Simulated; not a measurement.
Entries from a set of simulations; values are calculated unless marked as measured.

```
! title: Phonons of NbAgB in the AlB2 type
! method: DFT LDA, scalar-relativistic, plane waves, PAW; PAW set soft_1
! program: unnamed code
! settings of one run: cutoff 420 eV, 6×6×8 k-mesh, Methfessel-Paxton occupations, smearing width 0.2 eV, 3×3×2 q-mesh, PAW set soft 1
! cost: 6 runs, 3.4 min in all on 4 threads of Arm Neoverse V2, shared host (the runs of this entry)
! notes: The structure was built from a prototype and need not be the compound’s stable phase. The program’s warnings: vibrations at or below zero. The structure is a hand-built model. The structure was built by hand as an ordered model, and its stability against other phases was not tested.
! phonon run of the rows without a label of their own: LDA, q 3×3×2, k 6×6×8
! softest mode on the q mesh: -114 cm⁻¹ at q = (0.333, 0, 0)
! highest frequency, solved or plainly interpolated: 499 cm⁻¹
CELL_PARAMETERS angstrom
3.89226 0.00000 0.00000
-1.94613 3.37080 0.00000
0.00000 0.00000 3.01522
ATOMIC_POSITIONS crystal
Nb 0.00000 0.00000 0.00000
B 0.33333 0.66667 0.50000
Ag 0.66667 0.33333 0.50000
```

[Logs are printed without paths, hosts, clocks, repeated set-up lines and the standing remarks that a program may print on its own settings, such as how far it seeks lower states.]

[Hosts, paths, dates, database ids (printed as entryN), source tags and the programs' standing remarks are cut or masked in the printed files.]
